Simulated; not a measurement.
## Ga chain started as a strip of triangles: period, moment and channels by functional

Aim: how far do the period, the moment and the conductance of the Ga chain started as a strip of triangles depend on the functional, the datasets and spin-orbit coupling, and at what cost?

Program: an electronic-structure code. Level of theory: DFT PBE, plane waves, PAW; relaxation of a chain's period, in the first sound run; inputs show where later runs differ. Results are calculated unless marked as measured.

## (1) Starting point

The cell holds 2 atoms: 2 Ga. Its edges and angles: a = 9.000 Å, b = 7.500 Å, c = 2.388 Å, α = 90.0°, β = 90.0°, γ = 90.0°. Vacuum lies along a and b. The structure's axis is c.

## (2) The relaxed wire, level PBE, cutoff 420 eV

Band widths follow the bond lengths, so the chain is relaxed first. The atoms and the third cell vector are free; the box across stays fixed as vacuum. Moments are seeded so that a magnetic state can form if it lies lower. A Fermi-Dirac smearing is set since the result may be a metal. The pressure printed is a third of the stress's trace over the whole box, vacuum included; only the stress along the axis is relaxed.

input.yaml

```yaml
crystal:
  lattice:
    - [9.0, 0.0, 0.0]
    - [0.0, 7.5, 0.0]
    - [0.0, 0.0, 2.38754]
  atoms:
    - { symbol: Ga, position: [0.386675556, 0.5, 0.0], spin: 0.5 }
    - { symbol: Ga, position: [0.613324444, 0.5, 0.5], spin: 0.5 }
magnetization:
  spin_polarized: true
kpoints:
  mp_grid: { grid: [1, 1, 34] }
scf:
  occupations: { method: fermi_dirac, width: 0.05 }
hamiltonian:
  xc: pbe
relax:
  cell: { fix: [a, b, alpha, beta, gamma] }
  max_steps: 60
```

On the command line:

```bash
$ dft run input.yaml --threads 4 --pin off --max-ram 8192MiB --backend cpu --events-out ev --progress --plain --runs-dir out
```

Numbers of over 12 decimals in the logs are rounded to 6 here.

Log:

```text
Engine: dft, x86_64-unknown-linux-gnu
Pseudopotentials: kind: paw
Pseudopotential: Ga, paw, valence charge 13, recommended cutoff 420 eV (normal), Ga.paw
Functional definition: PBE
  parameter kappa = 0.804
  parameter beta = 0.066725
  exchange = pbe_x(kappa = kappa, mu = beta*pi^2/3)
  correlation = pbe_c(beta = beta)
Crystal: 2 atoms, lattice volume = 161.159 Å³
Basis set: ecut = 420 eV, 3097 PW (Γ), exchange–correlation on 128×108×32 points (8 copies of the dense FFT grid, shifted against one another)
Bands: 18, of which v1, the nominal top of the filled ones, is band 13 counted from 1 (12 counted from 0)
Symmetry: 8 space group operations
Space group: Pmma (ITA 51), of the structure as read, at distance tolerance 5.4e-5 Å
Magnetic group: BNS 51.289 (UNI 387), of the structure as read, at distance tolerance 5.4e-5 Å
k-points: 18 of 34
Non-local potential: Ga, projectors of the file, l = 0: 2, l = 1: 2, l = 2: 3, l = 3: 1
PAW form: soft (Blöchl's): semilocal exchange-correlation on the pseudo side does not see the compensation charge
PAW one-centre angular grid: Ga, 590 points (default); XC on 64 Gauss nodes
Initial density: superposition of atomic densities (neutral atoms: chi_scale 0, normalization atom)
Starting moments: Σ|m| = 1 μB on 2 of 2 sites
Initial wavefunctions: pseudopotential atomic-orbital guess
Functional: x = pbe(κ = 0.804, μ = 0.219515), c = pbe(β = 0.066725)
SCF iter   1: F=—  HF=-7564.400801 eV  |F-HF|=—  |Δ(HF+E_count)|=         —  Δρ=2.89e-2 (↑2.89e-2 ↓2.60e-2)  dr2=9.51e-1  dr2_m=1.00e0  M=0.070 μB ∫|m|=0.070 μB  β_m=0.30  ethr=3.10e-3  ⟨swp⟩=6.4  Hψ=3323  notcnv=0
preconditioner: auto → LDOS  [metal: Δε(μ)=0.031 eV  Ē_g=16.671 eV  σ=0.050 eV  W_gap=0.16  n_scr=20 (ndim 8)  ℏωp=14.9 eV  f_vac=0.604  D(μ)=1.04/eV (n_scr^D=4)]
spin=Collinear: LDOS preconditioning applied to the charge; magnetization (m = ρ↑ − ρ↓) channel mixes plain (no charge-response kernel on spin).
SCF iter   2: F=—  HF=-7564.238026 eV  |F-HF|=—  |Δ(HF+E_count)|=   1.63e-1  Δρ=1.93e-2 (↑1.92e-2 ↓1.93e-2)  dr2=3.81e-1  dr2_m=5.01e-1  M=0.024 μB ∫|m|=0.026 μB  β_m=0.30  ethr=3.10e-3  ⟨swp⟩=2.0  Hψ=1094  notcnv=0  defer=14
preconditioner: auto → Resta (q_TF=auto, 2.013 Å⁻¹)  ε∞=1.8  [insulator: Δε(μ)=0.204 eV  Ē_g=16.723 eV  σ=0.050 eV  W_gap=0.77  n_scr=20 (ndim 8)  ℏωp=14.9 eV  f_vac=0.613  D(μ)=0.53/eV (n_scr^D=2)  ε∞_Penn≈1.8  vacuum switching on, ρ_ref=2.0e-2 e/Å³]
spin=Collinear: Resta preconditioning applied to the charge; magnetization (m = ρ↑ − ρ↓) channel mixes plain (no charge-response kernel on spin).
SCF iter   3: F=—  HF=-7564.138695 eV  |F-HF|=—  |Δ(HF+E_count)|=   9.93e-2  Δρ=1.39e-2 (↑1.24e-2 ↓1.39e-2)  dr2=2.82e-2  dr2_m=2.49e-1  M=0.019 μB ∫|m|=0.020 μB  β_m=0.30  ethr=1.46e-3  ⟨swp⟩=3.6  Hψ=1208  notcnv=0  defer=14
SCF iter   4: F=—  HF=-7564.153117 eV  |F-HF|=—  |Δ(HF+E_count)|=   1.44e-2  Δρ=9.25e-3 (↑9.25e-3 ↓9.13e-3)  dr2=2.21e-3  dr2_m=1.24e-1  M=0.018 μB ∫|m|=0.019 μB  β_m=0.30  ethr=1.08e-4  ⟨swp⟩=3.0  Hψ=1348  notcnv=0  defer=13
SCF iter   5: F=—  HF=-7564.160958 eV  |F-HF|=—  |Δ(HF+E_count)|=   7.84e-3  Δρ=6.51e-3 (↑6.43e-3 ↓6.51e-3)  dr2=3.64e-4  dr2_m=6.18e-2  M=0.014 μB ∫|m|=0.015 μB  β_m=0.30  ethr=8.51e-6  ⟨swp⟩=2.3  Hψ=1265  notcnv=0  defer=13
SCF iter   6: F=—  HF=-7564.164264 eV  |F-HF|=—  |Δ(HF+E_count)|=   3.31e-3  Δρ=4.62e-3 (↑4.51e-3 ↓4.62e-3)  dr2=1.12e-4  dr2_m=3.08e-2  M=0.010 μB ∫|m|=0.011 μB  β_m=0.30  ethr=1.40e-6  ⟨swp⟩=1.9  Hψ=1002  notcnv=0  defer=13
Mixer restart at iter 6: flushing history
spin-set hold released at iteration 6 (site moments contracting): the magnetisation degrees of freedom join the quasi-Newton model from the next iteration; the mixer history was flushed
SCF iter   7: F=—  HF=-7564.165819 eV  |F-HF|=—  |Δ(HF+E_count)|=   1.55e-3  Δρ=3.25e-3 (↑3.20e-3 ↓3.25e-3)  dr2=5.10e-5  dr2_m=1.53e-2  M=0.007 μB ∫|m|=0.008 μB  β_m=0.65  ethr=4.31e-7  ⟨swp⟩=1.8  Hψ=885  notcnv=0  defer=13
SCF iter   8: F=—  HF=-7564.167462 eV  |F-HF|=—  |Δ(HF+E_count)|=   1.64e-3  Δρ=3.81e-5 (↑3.81e-5 ↓2.38e-5)  dr2=2.67e-6  dr2_m=9.35e-7  M=0.000 μB ∫|m|=0.001 μB  β_m=0.71  ethr=1.96e-7  ⟨swp⟩=2.0  Hψ=1220  notcnv=0  defer=13
SCF iter   9: F=—  HF=-7564.167468 eV  |F-HF|=—  |Δ(HF+E_count)|=   5.41e-6  Δρ=2.67e-5 (↑1.51e-5 ↓2.67e-5)  dr2=1.52e-6  dr2_m=1.51e-7  M=0.000 μB ∫|m|=0.000 μB  β_m=0.67  ethr=1.03e-8  ⟨swp⟩=2.0  Hψ=1111  notcnv=0  defer=13
SCF iter  10: F=—  HF=-7564.167467 eV  |F-HF|=—  |Δ(HF+E_count)|=   9.68e-7  Δρ=1.03e-5 (↑1.03e-5 ↓6.19e-6)  dr2=1.69e-7  dr2_m=5.15e-8  M=0.000 μB ∫|m|=0.000 μB  β_m=0.68  ethr=5.83e-9  ⟨swp⟩=2.0  Hψ=1104  notcnv=0  defer=13
SCF iter  11: F=—  HF=-7564.167466 eV  |F-HF|=—  |Δ(HF+E_count)|=   4.02e-8  Δρ=4.05e-6 (↑4.05e-6 ↓2.58e-6)  dr2=4.22e-8  dr2_m=9.78e-9  M=0.000 μB ∫|m|=0.000 μB  β_m=0.68  ethr=3.85e-10  ⟨swp⟩=4.1  Hψ=2194  notcnv=0
SCF iter  12: F=—  HF=-7564.167466 eV  |F-HF|=—  |Δ(HF+E_count)|=   2.06e-9  Δρ=1.08e-6 (↑1.08e-6 ↓8.48e-7)  dr2=1.46e-9  dr2_m=1.05e-9  M=0.000 μB ∫|m|=0.000 μB  β_m=0.84  ethr=1.62e-10  ⟨swp⟩=4.0  Hψ=2050  notcnv=0
SCF iter  13: F=-7564.167466 eV  HF=-7564.167466 eV  |F-HF|=7.28e-12  |Δ(HF+E_count)|=   2.69e-9  Δρ=1.14e-7 (↑1.14e-7 ↓8.62e-8)  dr2=1.01e-11  dr2_m=1.25e-11  M=0.000 μB ∫|m|=0.000 μB  ethr=5.60e-12  ⟨swp⟩=3.1  Hψ=1732  notcnv=0
WARN: the starting moments were not kept: the SCF closed with an absolute magnetisation of 4.2e-6 μB, where they sum to 1 μB in size (2 sites). That is at most 0.1 of that sum. Measured as dr2_m measures the in/out step, that magnetisation stands 1.6e-12 eV from none, at or under the dr2_threshold of 1.0e-7 eV: it is no larger than a step whose dr2_m would equal this threshold. The system may hold no moment; this SCF [...]
SCF 1 converged in 13 iterations: F = -7564.167466 eV  dr2 = 1.01e-11
  greatest PAW one-centre occupation: 0.995 electrons in one spin orbital (limit 2), on the Ga atom at site 1 (counted from 0), in its partial waves of l = 2
relax step   1: F+E_penalty+E_count = -7564.16746650 eV  Δ(F+E_penalty+E_count) = +0.000e0 eV  max|allowed force component| = 2.722e0 eV/Å  Δτ_max = 0.0000 Å  P = +2.860 GPa  Ω = 161.159 Å³  fix = [a, b, alpha, beta, gamma]  reactions: a +5.255, b +0.204 GPa  (13 SCF iters, dr2 threshold 1.00e-7 eV, accepted)
Crystal: 2 atoms, lattice volume = 162.832 Å³
Basis set: ecut = 420 eV, 3143 PW (Γ), exchange–correlation on 128×108×32 points (8 copies of the dense FFT grid, shifted against one another)
Initial density: handed on by an earlier stage of this run
[...]
Basis set: ecut = 420 eV, 3311 PW (Γ), exchange–correlation on 128×108×36 points (8 copies of the dense FFT grid, shifted against one another)
Initial wavefunctions: pseudopotential atomic-orbital guess (no wavefunctions were taken with the density)
iter 1 solved again at ethr=8.19e-7 eV; its pass at ethr=3.10e-3 eV (dr2=2.13e-4 eV) is discarded
SCF iter   1: F=—  HF=-7564.667618 eV  |F-HF|=—  |Δ(HF+E_count)|=         —  Δρ=2.33e-4 (↑2.33e-4 ↓2.33e-4)  dr2=7.75e-5  dr2_m=1.31e-11  M=0.000 μB ∫|m|=0.000 μB  β_m=0.30  ethr=8.19e-7  ⟨swp⟩=2.7  Hψ=4620  notcnv=0
preconditioner: auto → LDOS  [metal: Δε(μ)=0.027 eV  Ē_g=15.771 eV  σ=0.050 eV  W_gap=0.13  n_scr=20 (ndim 8)  ℏωp=14.6 eV  f_vac=0.609  D(μ)=1.38/eV (n_scr^D=8)]
spin=Collinear: LDOS preconditioning applied to the charge; magnetization (m = ρ↑ − ρ↓) channel mixes plain (no charge-response kernel on spin).
SCF iter   2: F=—  HF=-7564.672097 eV  |F-HF|=—  |Δ(HF+E_count)|=   4.48e-3  Δρ=1.62e-4 (↑1.62e-4 ↓1.62e-4)  dr2=1.29e-5  dr2_m=7.45e-12  M=0.000 μB ∫|m|=0.000 μB  β_m=0.41  ethr=2.98e-7  ⟨swp⟩=2.3  Hψ=902  notcnv=0
SCF iter   3: F=—  HF=-7564.677386 eV  |F-HF|=—  |Δ(HF+E_count)|=   5.29e-3  Δρ=6.87e-5 (↑6.87e-5 ↓6.87e-5)  dr2=4.10e-6  dr2_m=2.21e-12  M=0.000 μB ∫|m|=0.000 μB  β_m=0.70  ethr=4.95e-8  ⟨swp⟩=2.5  Hψ=932  notcnv=0
SCF iter   4: F=—  HF=-7564.679226 eV  |F-HF|=—  |Δ(HF+E_count)|=   1.84e-3  Δρ=2.26e-5 (↑2.26e-5 ↓2.26e-5)  dr2=3.38e-6  dr2_m=6.07e-13  M=0.000 μB ∫|m|=0.000 μB  β_m=0.66  ethr=1.58e-8  ⟨swp⟩=3.4  Hψ=1354  notcnv=0
SCF iter   5: F=—  HF=-7564.679411 eV  |F-HF|=—  |Δ(HF+E_count)|=   1.85e-4  Δρ=6.53e-6 (↑6.53e-6 ↓6.53e-6)  dr2=7.64e-7  dr2_m=1.85e-13  M=0.000 μB ∫|m|=0.000 μB  β_m=0.65  ethr=1.30e-8  ⟨swp⟩=2.4  Hψ=1246  notcnv=0
SCF iter   6: F=—  HF=-7564.679430 eV  |F-HF|=—  |Δ(HF+E_count)|=   1.93e-5  Δρ=2.11e-6 (↑2.11e-6 ↓2.11e-6)  dr2=1.53e-7  dr2_m=2.64e-14  M=0.000 μB ∫|m|=0.000 μB  β_m=0.78  ethr=2.94e-9  ⟨swp⟩=2.4  Hψ=910  notcnv=0
SCF iter   7: F=—  HF=-7564.679433 eV  |F-HF|=—  |Δ(HF+E_count)|=   2.65e-6  Δρ=7.67e-7 (↑7.67e-7 ↓7.67e-7)  dr2=2.28e-8  dr2_m=4.40e-15  M=0.000 μB ∫|m|=0.000 μB  β_m=0.86  ethr=5.87e-10  ⟨swp⟩=2.0  Hψ=762  notcnv=0
SCF iter   8: F=—  HF=-7564.679433 eV  |F-HF|=—  |Δ(HF+E_count)|=   9.82e-8  Δρ=3.28e-7 (↑3.28e-7 ↓3.28e-7)  dr2=3.14e-9  dr2_m=2.02e-15  M=0.000 μB ∫|m|=0.000 μB  β_m=0.89  ethr=8.79e-11  ⟨swp⟩=2.0  Hψ=762  notcnv=0
SCF iter   9: F=—  HF=-7564.679433 eV  |F-HF|=—  |Δ(HF+E_count)|=   1.11e-8  Δρ=4.69e-8 (↑4.68e-8 ↓4.69e-8)  dr2=7.77e-11  dr2_m=2.59e-17  M=0.000 μB ∫|m|=0.000 μB  β_m=0.94  ethr=1.21e-11  ⟨swp⟩=2.4  Hψ=780  notcnv=0
SCF iter  10: F=—  HF=-7564.679383 eV  |F-HF|=—  |Δ(HF+E_count)|=   4.97e-5  Δρ=6.82e-7 (↑6.82e-7 ↓6.82e-7)  dr2=4.93e-9  dr2_m=2.15e-18  M=0.000 μB ∫|m|=0.000 μB  β_m=0.94  ethr=1.00e-12  ⟨swp⟩=8.8  Hψ=3740  notcnv=0
SCF iter  11: F=—  HF=-7564.679383 eV  |F-HF|=—  |Δ(HF+E_count)|=   1.49e-9  Δρ=6.72e-7 (↑6.72e-7 ↓6.72e-7)  dr2=4.79e-9  dr2_m=1.50e-18  M=0.000 μB ∫|m|=0.000 μB  β_m=0.80  ethr=1.00e-12  ⟨swp⟩=1.8  Hψ=716  notcnv=0
SCF iter  12: F=—  HF=-7564.679383 eV  |F-HF|=—  |Δ(HF+E_count)|=   8.20e-9  Δρ=6.06e-7 (↑6.06e-7 ↓6.06e-7)  dr2=3.90e-9  dr2_m=4.24e-18  M=0.000 μB ∫|m|=0.000 μB  β_m=0.90  ethr=1.00e-12  ⟨swp⟩=2.0  Hψ=762  notcnv=0
SCF iter  13: F=—  HF=-7564.679383 eV  |F-HF|=—  |Δ(HF+E_count)|=   3.52e-8  Δρ=1.80e-7 (↑1.80e-7 ↓1.80e-7)  dr2=3.64e-10  dr2_m=1.95e-17  M=-0.000 μB ∫|m|=0.000 μB  β_m=0.87  ethr=1.00e-12  ⟨swp⟩=3.6  Hψ=1242  notcnv=0
SCF iter  14: F=—  HF=-7564.679383 eV  |F-HF|=—  |Δ(HF+E_count)|=   7.89e-9  Δρ=3.29e-7 (↑3.29e-7 ↓3.29e-7)  dr2=1.16e-9  dr2_m=3.06e-18  M=-0.000 μB ∫|m|=0.000 μB  β_m=0.80  ethr=1.00e-12  ⟨swp⟩=2.0  Hψ=766  notcnv=0  recentre
SCF iter  15: F=—  HF=-7564.679383 eV  |F-HF|=—  |Δ(HF+E_count)|=   1.06e-8  Δρ=7.47e-8 (↑7.47e-8 ↓7.47e-8)  dr2=5.51e-11  dr2_m=2.38e-18  M=-0.000 μB ∫|m|=0.000 μB  β_m=0.90  ethr=1.00e-12  ⟨swp⟩=3.6  Hψ=1240  notcnv=0
SCF iter  16: F=-7564.679383 eV  HF=-7564.679383 eV  |F-HF|=9.09e-13  |Δ(HF+E_count)|=  5.98e-10  Δρ=2.78e-9 (↑2.78e-9 ↓2.78e-9)  dr2=7.96e-14  dr2_m=3.13e-19  M=-0.000 μB ∫|m|=0.000 μB  ethr=1.00e-12  ⟨swp⟩=4.0  Hψ=2578  notcnv=0
the starting moments were not kept: the SCF closed with an absolute magnetisation of 1.3e-9 μB, where they sum to 1 μB in size (2 sites). That is at most 0.1 of that sum. Measured as dr2_m measures the in/out step, that magnetisation stands 1.2e-19 eV from none, at or under the dr2_threshold of 2.0e-11 eV: it is no larger than a step whose dr2_m would equal this threshold.
SCF 6 converged in 16 iterations: F = -7564.679383 eV  dr2 = 7.96e-14
relax step   6: F+E_penalty+E_count = -7564.67938333 eV  Δ(F+E_penalty+E_count) = -3.895e-4 eV  max|allowed force component| = 7.672e-3 eV/Å  Δτ_max = 0.0000 Å  P = -0.041 GPa  Ω = 168.951 Å³  fix = [a, b, alpha, beta, gamma]  reactions: a -0.388, b +0.228 GPa  stress off target by 3.82e-2 GPa on what of the cell is left free  SCF on the basis re-selected at this cell (its energy is not comparable with the rows above)  (16 SCF iters)
basis re-selected at this cell: Δ(F+E_penalty+E_count) = -3.895e-4 eV, ΔP = -0.003 GPa vs the last step (what re-selecting the basis moved, of the pressure what is left beyond the Pulay correction that the steps carried, after the strain that the cell walked since its last selection, with what the two solves' SCF thresholds leave and, on support functions, any second-order correction that the steps lacked; it is no measure of the basis error at this ecutwfc). The dense FFT grid was sized anew with the basis: this SCF ran on 64×54×18 points, the steps before it on 64×54×16, so part of this shift can come from that change (see relax.cell in the input reference). [rest of the remark cut]
SCF converged after 16 iterations
Magnetization: -0.0000 μB (13.0000 up, 13.0000 down)
Absolute magnetization: 0.0000 μB (∫|ρ↑−ρ↓|, with the PAW one-centre terms)
Spin contamination: 0.0000 ħ² per cell (⟨S²⟩ above its minimum at these occupations)
Per-site moments (μB) at R_I (Å): [(-1.0004128665944664e-10, 1.032481), (-1.0004124687515748e-10, 1.032481)]
Free energy (F): -7564.679383 eV
Harris-Foulkes:  -7564.679383 eV  (|F-HF|=9.09e-13)
Internal energy: -7564.668857 eV  (E = F + TS)
E sigma→0 (E₀):  -7564.674120 eV
Entropy (-TS):   -0.010526 eV (-5.263 meV/atom)
Fermi energy:    -1.139982 eV
--- Per-component energies (eV) ---
  E_band       = -348.684910
  E_kinetic    = 227.680152
  E_local      = -7749.430985  (includes V_loc(G=0)·N_el)
  E_nonlocal   = 842.704133
  E_hartree    = 3625.927132
  E_xc         = -137.039320
  E_vxc        = -113.685224  (∫ρ·V_xc dr)
  E_paw        = -3969.022421  (= ΣΔE_a)
  E_vpaw       = -807.807003  (= ΣTr[D̂ρ^β])
  E_aug_tail   = -0.000223  (compensation charges beyond the density's cutoff)
  E_ewald      = -405.487325
  E_smearing   = -0.010526  (= −TS)
  E_closure    = -0.000000  (closes the sum)
  Σ components = -7564.679383   (vs F -7564.679383, Δ=0.00e0)
--- Forces (eV/Å), atoms counted from 1 ---
  atom   1  Ga    -0.00767173     0.00000000     0.00000000
  atom   2  Ga     0.00767173     0.00000000     0.00000000
  max |Σ_I F_I| component: 1.73e-18 eV/Å
--- Stress (GPa, compression-positive) ---
       -0.388039       0.000000       0.000000
        0.000000       0.227793       0.000000
        0.000000       0.000000       0.038224
  P = ⅓ Tr σ = -0.0407 GPa (-0.407 kbar)
--- Relaxed structure (5 steps of the walk, 5 accepted, 1 SCFs on fresh bases) ---
  F+E_penalty+E_count = -7564.67938333 eV   max|allowed force component| = 7.672e-3 eV/Å   (the final SCF, on the basis selected at the relaxed cell)
  cell:  # Å, volume = 168.9514 Å³
    - [9.0, 0.0, 0.0]
    - [0.0, 7.5, 0.0]
    - [0.0, 0.0, 2.502984]
  atoms:
    - { symbol: Ga, position: [0.363432, 0.5, 0.0] }
    - { symbol: Ga, position: [0.636568, 0.5, 0.5] }
```

Run time: 46 s. Hardware: 4 threads of AMD EPYC 7R43, shared host; peak memory 0.48 GiB; 86 s of CPU time.

Relaxation path:

| step | energy less that of the first step (eV) | largest force component (eV/Å) | pressure (GPa) | volume (Å³) |
| --- | --- | --- | --- | --- |
| 1 | 0.0000 | 2.7219 | 2.86 | 161.16 |
| 2 | -0.3280 | 1.1983 | 1.45 | 162.83 |
| 3 | -0.4640 | 0.5604 | 0.81 | 165.25 |
| 4 | -0.5113 | 0.0270 | 0.00 | 168.70 |
| 5 | -0.5115 | 0.0078 | -0.04 | 168.95 |
| 6* | -0.5119 | 0.0077 | -0.04 | 168.95 |

Relaxation steps marked * repeat the geometry before them on a plane-wave basis chosen anew for their cell, so energy and pressure can jump there.

Forces are held to the 8 operations that the run works with; a distortion that breaks them can't arise in this run.

| cell as run | before | after | change |
| --- | --- | --- | --- |
| c (Å) | 2.388 | 2.503 | +4.8 % |

The atoms that moved most (Å, along periodic axes as changes of fractional coordinates times the final cell, across vacuum about the mean position):

| atom | dx | dy | dz | length |
| --- | --- | --- | --- | --- |
| Ga1 | -0.209 | 0.000 | 0.000 | 0.209 |
| Ga2 | 0.209 | 0.000 | 0.000 | 0.209 |

Final coordinates:

```cif
data_structure
_symmetry_space_group_name_H-M 'P 1'
_symmetry_Int_Tables_number 1
_cell_length_a 9.0000
_cell_length_b 7.5000
_cell_length_c 2.5030
_cell_angle_alpha 90.000
_cell_angle_beta 90.000
_cell_angle_gamma 90.000
_cell_volume 168.95
loop_
_atom_site_label
_atom_site_type_symbol
_atom_site_fract_x
_atom_site_fract_y
_atom_site_fract_z
_atom_site_occupancy
Ga1 Ga 0.36343 0.50000 0.00000 1
Ga2 Ga 0.63657 0.50000 0.50000 1
```

This step gave:

| Quantity | Value |
| --- | --- |
| energy at zero smearing | -7564.6741 eV |
| cell length along the wire | 2.503 Å |

The cell's length comes to 2.503 Å with no moment.

(Continued in part 2 of 4.)

[Logs are printed without paths, hosts, clocks, repeated set-up lines and the standing remarks that a program may print on its own settings, such as how far it seeks lower states.]

[Hosts, paths, dates, database ids (printed as entryN), source tags and the programs' standing remarks are cut or masked in the printed files.]
